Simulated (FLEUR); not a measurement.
# Magnetic state of EuMn2As2 from several starts

Aim: find out whether EuMn2As2 carries moments, and which collinear order costs least.

Main program and level: FLEUR MaX-R8.1; LDA (VWN) with U = 4.02 eV, J = 0.7 eV on Eu f; all-electron FLAPW, Dirac cores, scalar-relativistic bands.

### Step 1. The starting structure

Symmetry: P-3m1, No. 164, trigonal system. Conventional cell: a = 4.015 Å, b = 4.015 Å, c = 7.125 Å, α = 90.00°, β = 90.00°, γ = 120.00°. Nearest to Eu lie 6 As at 3.04 Å. Nearest to Mn lie 4 As at 2.42 to 2.45 Å. Nearest to As lie 4 Mn at 2.42 to 2.45 Å and 3 Eu at 3.04 Å. Farther neighbours are not listed.

Coordinates:

```xyz
5
Lattice="4.0148 0.0000 0.0000 -2.0074 3.4769 0.0000 0.0000 0.0000 7.1247" Properties=species:S:1:pos:R:3 pbc="T T T"
Eu    0.0000    0.0000    0.0000
Mn    2.0074    1.1590    2.7479
Mn    0.0000    2.3179    4.3769
As    2.0074    1.1590    5.1643
As    0.0000    2.3179    1.9604
```

The cell comes from a database of computed structures and need not be the stable phase.

### Step 2. Order 1, typed as ferro +++

The parallel start comes first: it shows whether parallel moments hold. The U counters the self-interaction that shrinks the moments of a localised shell.

The file n_mmp_mat seeds the f occupations with whole cubic orbitals by Hund's first rule, so that the U acts from the first pass. inpgen writes inp.xml from crystal.txt; cutoffs, mixing, functional, smearing and local orbitals are then set in the file. The k list default-1 (kpts.xml, not shown) is a Γ-centred 8×8×4 mesh; where the ranks do not divide the number of points, some are split in two of half the weight.

Input file inp.xml:

```
<?xml version="1.0" encoding="UTF-8" standalone="no"?>
<fleurInput fleurInputVersion="0.39">
   <comment>
      EuMn2As2
   </comment>
   <calculationSetup>
      <cutoffs Kmax="3.68" Gmax="11.0" GmaxXC="11.0" numbands="0"/>
      <scfLoop itmax="130" minDistance="0.0001" maxIterBroyd="15" imix="Anderson" alpha="0.05" precondParam="0.0" spinf="2.0" sdNocoIR="T"/>
      <coreElectrons ctail="T" frcor="F" kcrel="0" coretail_lmax="0"/>
      <xcFunctional name="vwn" relativisticCorrections="F"/>
      <magnetism jspins="2"/>
      <soc l_soc="F" theta="0.0" phi="0.0" spav="F"/>
      <expertModes spex="0" secvar="F"/>
      <geometryOptimization l_f="F" forcealpha="1.0" forcemix="BFGS" epsdisp="0.00001" epsforce="0.00001"/>
      <ldaU l_linMix="F" mixParam="0.05" spinf="1.0"/>
   </calculationSetup>
   <cell>
      <bzIntegration valenceElectrons="77.0" mode="hist" fermiSmearingEnergy="0.00183747">
         <kPointListSelection listName="default-1"/>
         <xi:include xmlns:xi="http://www.w3.org/2001/XInclude" href="kpts.xml"> </xi:include>
      </bzIntegration>
      <xi:include xmlns:xi="http://www.w3.org/2001/XInclude" href="sym.xml"> </xi:include>
      <bulkLattice scale="1.0">
         <bravaisMatrix>
            <row-1>    7.5868812228219280     0.0000000000000000     0.0000000000000000</row-1>
            <row-2>   -3.7934406114109640     6.5704318744556005     0.0000000000000000</row-2>
            <row-3>    0.0000000000000000     0.0000000000000000    13.4638110884348539</row-3>
         </bravaisMatrix>
      </bulkLattice>
   </cell>
   <atomSpecies>
      <species name="Europium (7.001" element="Eu" atomicNumber="63">
         <mtSphere radius="2.8" gridPoints="925" logIncrement="0.014"/>
         <atomicCutoffs lmax="10" lnonsphr="8"/>
         <electronConfig flipSpins="F">
            <coreConfig>(1s1/2) (2s1/2) (2p1/2) (2p3/2) (3s1/2) (3p1/2) (3p3/2) (4s1/2) (3d3/2) (3d5/2) (4p1/2) (4p3/2) (4d3/2) (4d5/2)</coreConfig>
            <valenceConfig>(5s1/2) (5p1/2) (5p3/2) (6s1/2) (4f5/2) (4f7/2)</valenceConfig>
            <stateOccupation state="(4f5/2)" spinUp="3.0" spinDown="0.0"/>
            <stateOccupation state="(4f7/2)" spinUp="4.0" spinDown="0.0"/>
         </electronConfig>
         <energyParameters s="6" p="6" d="5" f="4"/>
         <ldaU l="3" U="4.02" J="0.7" l_amf="F"/>
         <lo type="SCLO" l="0" n="5" eDeriv="0"/>
         <lo type="SCLO" l="1" n="5" eDeriv="0"/>
      </species>
      <species name="Manganese 3.502" element="Mn" atomicNumber="25">
         <mtSphere radius="2.23" gridPoints="737" logIncrement="0.016"/>
         <atomicCutoffs lmax="8" lnonsphr="6"/>
         <electronConfig flipSpins="F">
            <coreConfig>(1s1/2) (2s1/2) (2p1/2) (2p3/2)</coreConfig>
            <valenceConfig>(3s1/2) (3p1/2) (3p3/2) (4s1/2) (3d3/2) (3d5/2)</valenceConfig>
            <stateOccupation state="(3d3/2)" spinUp="1.251" spinDown="0.749"/>
            <stateOccupation state="(3d5/2)" spinUp="3.0" spinDown="0.0"/>
         </electronConfig>
         <energyParameters s="4" p="4" d="3" f="4"/>
         <lo type="SCLO" l="0" n="3" eDeriv="0"/>
         <lo type="SCLO" l="1" n="3" eDeriv="0"/>
      </species>
      <species name="Arsenic (As)" element="As" atomicNumber="33">
         <mtSphere radius="2.23" gridPoints="737" logIncrement="0.017"/>
         <atomicCutoffs lmax="8" lnonsphr="6"/>
         <electronConfig flipSpins="F">
            <coreConfig>(1s1/2) (2s1/2) (2p1/2) (2p3/2) (3s1/2) (3p1/2) (3p3/2)</coreConfig>
            <valenceConfig>(4s1/2) (3d3/2) (3d5/2) (4p1/2) (4p3/2)</valenceConfig>
            <stateOccupation state="(4p1/2)" spinUp="0.500000" spinDown="0.500000"/>
            <stateOccupation state="(4p3/2)" spinUp="1.000000" spinDown="1.000000"/>
         </electronConfig>
         <energyParameters s="4" p="4" d="3" f="4"/>
      </species>
   </atomSpecies>
   <atomGroups>
      <atomGroup species="Europium (7.001">
         <relPos label="                   1">.0000000000 .0000000000 .0000000000</relPos>
         <force calculate="T" relaxXYZ="TTT"/>
      </atomGroup>
      <atomGroup species="Manganese 3.502">
         <relPos label="                   2">-1.000/3.000 1.000/3.000 .3856790000</relPos>
         <relPos label="                   3">1.000/3.000 -1.000/3.000 -.3856790000</relPos>
         <force calculate="T" relaxXYZ="TTT"/>
      </atomGroup>
      <atomGroup species="Arsenic (As)">
         <relPos label="                   4">-1.000/3.000 1.000/3.000 -.2751570000</relPos>
         <relPos label="                   5">1.000/3.000 -1.000/3.000 .2751570000</relPos>
         <force calculate="T" relaxXYZ="TTT"/>
      </atomGroup>
   </atomGroups>
   <output dos="F" band="F" slice="F">
      <bandDOS minEnergy="-.5*Htr" maxEnergy="0.5*Htr" sigma="0.015" storeEVData="T"/>
      <plotting iplot="0" polar="F">
         <plot TwoD="T" vec1="  1.0  0.0  0.0" vec2="  0.0  1.0  0.0" vec3="  0.0  0.0  1.0" zero="  0.0  0.0  0.0" file="plot"/>
      </plotting>
      <moessbauerParams electricFieldGradient="F" isomerShift="F" coreHyperfine="F" valenceHyperfine="F"/>
   </output>
</fleurInput>
```

Input file crystal.txt:

```
EuMn2As2
&input film=F cartesian=F /
4.01480464500  0.00000000000  0.00000000000
-2.00740232250  3.47692281380  0.00000000000
0.00000000000  0.00000000000  7.12474200000
1.8897261246
1.0 1.0 1.0

5
63 0.00000000000  0.00000000000  0.00000000000 : 7.001
25 0.66666666667  0.33333333333  0.38567900000 : 3.502
25 0.33333333333  0.66666666667  0.61432100000 : 3.502
33 0.66666666667  0.33333333333  0.72484300000
33 0.33333333333  0.66666666667  0.27515700000

&kpt div1=8 div2=8 div3=4 gamma=T /
```

Command:

```bash
OMP_NUM_THREADS=1 inpgen -f crystal.txt > inpgen.log  # inp.xml is then edited as shown
OMP_NUM_THREADS=1 mpirun -n 4 fleur_MPI > fleur.log
```

What it wrote:

```text
Welcome to FLEUR        (www.flapw.de)
      MaX-Release 8.1          (www.max-centre.eu)

 ========== k-point set info ==========
 Selected k-point list: default-1
 k-point list type: mesh
 0 x 0 x 0
 Number of k points: 36

 ------------Calculation Setup---------------------------
 Number of MPI-tasks      :            4
 Number of PE/node        :            4
 Number of OMP-threads    :            1
 k-points in parallel     :            4
 pe's per k-point         :            1
 No of k-point loops      :            9
 Eigenvalue solver        :       lapack
 Number of basis functions:          622
 Approximate size of matrices (H+S) per k-point:         0.006 GB
 --------------------------------------------------------
 Iteration:     1   Distance:     111.53365108 me/bohr^3
 Iteration:     2   Distance:      33.96445254 me/bohr^3
 Iteration:     3   Distance:      17.21923116 me/bohr^3
 Iteration:     4   Distance:      13.11856797 me/bohr^3
 Iteration:     5   Distance:       8.40501706 me/bohr^3
 Iteration:     6   Distance:       5.54955217 me/bohr^3
 Iteration:     7   Distance:       5.00299171 me/bohr^3
 Iteration:     8   Distance:       2.44881922 me/bohr^3
 Iteration:     9   Distance:       1.91363480 me/bohr^3
 Iteration:    10   Distance:       1.77571739 me/bohr^3
[... 13 iterations left out ...]
 Iteration:    24   Distance:       0.01099672 me/bohr^3
 Iteration:    25   Distance:       0.00869127 me/bohr^3
 Iteration:    26   Distance:       0.00363672 me/bohr^3
 Iteration:    27   Distance:       0.00088576 me/bohr^3
 Iteration:    28   Distance:       0.00081092 me/bohr^3
 Iteration:    29   Distance:       0.00040313 me/bohr^3
 Iteration:    30   Distance:       0.00022834 me/bohr^3
 Iteration:    31   Distance:       0.00015012 me/bohr^3
 Iteration:    32   Distance:       0.00011153 me/bohr^3
 Iteration:    33   Distance:       0.00004281 me/bohr^3

 ********************************************************************
 Run finished successfully
 Stop message:
   all done
 ********************************************************************

--- out.xml (last complete iteration) ---
<iteration numberForCurrentRun="   33" overallNumber="   33">
         [... left out ...]
         <bandgap value="0.0033909187" units="eV"/>
         <sumValenceSingleParticleEnergies value="-47.0245328364" units="Htr"/>
         <FermiEnergy value="0.2895016935" units="Htr"/>
         <valenceDensity>
            <mtCharges spin="1">
               <mtCharge atomType="1" total="11.0336251" s="1.0498403" p="2.9423485" d="0.2722319" f="6.7666430"/>
               <mtCharge atomType="2" total="8.0082843" s="1.1325404" p="3.1188871" d="3.7487141" f="0.0066135"/>
               <mtCharge atomType="3" total="6.5275900" s="0.6442907" p="0.8675943" d="5.0041085" f="0.0091687"/>
            </mtCharges>
            <mtCharges spin="2">
               <mtCharge atomType="1" total="4.1873036" s="1.0436188" p="2.9147695" d="0.2061227" f="0.0202389"/>
               <mtCharge atomType="2" total="5.5176426" s="1.1160184" p="3.1024820" d="1.2911431" f="0.0065646"/>
               <mtCharge atomType="3" total="6.6338150" s="0.6509144" p="0.9809125" d="4.9966426" f="0.0042820"/>
            </mtCharges>
            <spinDependentCharge spin="1" total="44.5276229" interstitial="4.4222492" mtSpheres="40.1053738"/>
            <spinDependentCharge spin="2" total="32.4723771" interstitial="3.9821582" mtSpheres="28.4902189"/>
            <totalCharge value="77.0000000000"/>
         </valenceDensity>
         [... left out ...]
         <allElectronCharges>
            <spinDependentCharge spin="1" total="95.5276229" interstitial="4.4226610" mtSpheres="91.1049619"/>
            <spinDependentCharge spin="2" total="83.4723771" interstitial="3.9825736" mtSpheres="79.4898035"/>
            <totalCharge value="178.9999999728"/>
         </allElectronCharges>
         <magneticMomentsInMTSpheres units="muBohr">
            <globalMagMoment atomType="1" vec="0.00000   0.00000   6.84632"/>
            <localMagMoment atomType="1" vec="0.00000   0.00000   6.84632"/>
            <globalMagMoment atomType="2" vec="0.00000   0.00000   2.49064"/>
            <localMagMoment atomType="2" vec="0.00000   0.00000   2.49064"/>
            <globalMagMoment atomType="3" vec="0.00000   0.00000  -0.10622"/>
            <localMagMoment atomType="3" vec="0.00000   0.00000  -0.10622"/>
         </magneticMomentsInMTSpheres>
         <moessbauerParams unitsHFF="kG" unitsIS="e/bohr^3" unitsEFG="Htr/bohr^2">
         </moessbauerParams>
         <totalEnergy value="   -17674.4251398144" units="Htr">
            <sumOfEigenvalues value="   -10613.5997646168">
               <coreElectrons value="-10566.5752317804"/>
               <valenceElectrons value="-47.0245328364"/>
            </sumOfEigenvalues>
            <densityCoulombPotentialIntegral value="-28699.8701574807"/>
            <densityEffectivePotentialIntegral value="-29360.3151038449"/>
            <chargeDenXCDenIntegral value="-498.2746170486"/>
            <FockExchangeEnergyValence value="0.0000000000"/>
            <FockExchangeEnergyCore value="0.0000000000"/>
            <atomTypeDependentContributions atomType="1">
               <electronNucleiInteractionDifferentMTs value="13298.3499172241"/>
               <MadelungTerm value="-27.9336981431"/>
            </atomTypeDependentContributions>
            <atomTypeDependentContributions atomType="2">
               <electronNucleiInteractionDifferentMTs value="2755.7070130401"/>
               <MadelungTerm value="-22.1406662929"/>
            </atomTypeDependentContributions>
            <atomTypeDependentContributions atomType="3">
               <electronNucleiInteractionDifferentMTs value="5435.4765162973"/>
               <MadelungTerm value="-33.7220523228"/>
            </atomTypeDependentContributions>
            <dftUCorrection value="-0.3990800668"/>
            <tkbTimesEntropy value="0.0012873257"/>
            <freeEnergy value="-17674.4264271401"/>
            <extrapolationTo0K value="-17674.4257834772"/>
         </totalEnergy>
         <ldaUDensityMatrix>
            <densityMatrixFor spin="1" atomType="1" uIndex="1" l="3" U="4.02000000" J="0.70000000">
               (+0.97163,+0.00000) (+0.00000,+0.00000) (+0.00000,+0.00000) (+0.00000,-0.00538) (+0.00000,+0.00000) (+0.00000,+0.00000) (-0.00378,+0.00000)
               (+0.00000,+0.00000) (+0.95162,+0.00000) (+0.00000,+0.00000) (+0.00000,+0.00000) (+0.00000,+0.00097) (+0.00000,+0.00000) (+0.00000,+0.00000)
               (+0.00000,+0.00000) (+0.00000,+0.00000) (+0.97077,+0.00000) (+0.00000,+0.00000) (+0.00000,+0.00000) (+0.00000,-0.00097) (+0.00000,+0.00000)
               (+0.00000,+0.00538) (+0.00000,+0.00000) (+0.00000,+0.00000) (+0.97862,+0.00000) (+0.00000,+0.00000) (+0.00000,+0.00000) (+0.00000,+0.00538)
               (+0.00000,+0.00000) (+0.00000,-0.00097) (+0.00000,+0.00000) (+0.00000,+0.00000) (+0.97077,+0.00000) (+0.00000,+0.00000) (+0.00000,+0.00000)
               (+0.00000,+0.00000) (+0.00000,+0.00000) (+0.00000,+0.00097) (+0.00000,+0.00000) (+0.00000,+0.00000) (+0.95162,+0.00000) (+0.00000,+0.00000)
               (-0.00378,+0.00000) (+0.00000,+0.00000) (+0.00000,+0.00000) (+0.00000,-0.00538) (+0.00000,+0.00000) (+0.00000,+0.00000) (+0.97163,+0.00000)
            </densityMatrixFor>
            <densityMatrixFor spin="2" atomType="1" uIndex="1" l="3" U="4.02000000" J="0.70000000">
               (+0.00161,+0.00000) (+0.00000,+0.00000) (+0.00000,+0.00000) (+0.00000,+0.00103) (+0.00000,+0.00000) (+0.00000,+0.00000) (+0.00021,+0.00000)
               (+0.00000,+0.00000) (+0.00447,+0.00000) (+0.00000,+0.00000) (+0.00000,+0.00000) (+0.00000,+0.00144) (+0.00000,+0.00000) (+0.00000,+0.00000)
               (+0.00000,+0.00000) (+0.00000,+0.00000) (+0.00279,+0.00000) (+0.00000,+0.00000) (+0.00000,+0.00000) (+0.00000,-0.00144) (+0.00000,+0.00000)
               (+0.00000,-0.00103) (+0.00000,+0.00000) (+0.00000,+0.00000) (+0.00249,+0.00000) (+0.00000,+0.00000) (+0.00000,+0.00000) (+0.00000,-0.00103)
               (+0.00000,+0.00000) (+0.00000,-0.00144) (+0.00000,+0.00000) (+0.00000,+0.00000) (+0.00279,+0.00000) (+0.00000,+0.00000) (+0.00000,+0.00000)
               (+0.00000,+0.00000) (+0.00000,+0.00000) (+0.00000,+0.00144) (+0.00000,+0.00000) (+0.00000,+0.00000) (+0.00447,+0.00000) (+0.00000,+0.00000)
               (+0.00021,+0.00000) (+0.00000,+0.00000) (+0.00000,+0.00000) (+0.00000,+0.00103) (+0.00000,+0.00000) (+0.00000,+0.00000) (+0.00161,+0.00000)
            </densityMatrixFor>
         </ldaUDensityMatrix>
         <ldaUDensityMatrixConvergence>
            <distance spin="1" distance="0.000001"/>
            <distance spin="2" distance="0.000000"/>
         </ldaUDensityMatrixConvergence>
         <densityConvergence units="me/bohr^3">
            <chargeDensity spin="1" distance="0.0000275869"/>
            <chargeDensity spin="2" distance="0.0000282094"/>
            <overallChargeDensity distance="0.0000357949"/>
            <spinDensity distance="0.0000428058"/>
         </densityConvergence>
      </iteration>
```

Run time: 63 s. Hardware: 4 MPI ranks of Intel Xeon 6975P-C (Granite Rapids), shared host; peak memory 0.39 GiB.

Spin moment in the muffin-tin sphere by atom:

```csv
atom,spin moment in the muffin-tin sphere (μB)
Eu1,6.85
Mn2,2.49
Mn3,2.49
As4,-0.11
As5,-0.11
```

This step gave:

```yaml
free_energy: -480945.6442 eV
program_s_band_gap_on_this_mesh_in_a_metal_only_a_level_spacing: 0.003391 eV
magnetization: 12.06 μB
final_state: ferromagnetic, with opposed induced moments
```

After 33 cycles the largest moment stands at 6.85 μB.

(Part 1 of 2 ends here.)

[Logs and program files are shortened in this print: banners, set-up blocks, solver, clock and traceback lines can be left out without a mark of their own.]

[Logs are printed without paths, hosts, clocks, repeated set-up lines and the standing remarks that a program may print on its own settings, such as how far it seeks lower states.]

[Hosts, paths, dates, database ids (printed as entryN), source tags and the programs' standing remarks are cut or masked in the printed files.]

[Where a cell is said to come from a database of computed structures, the database is the Materials Project.]
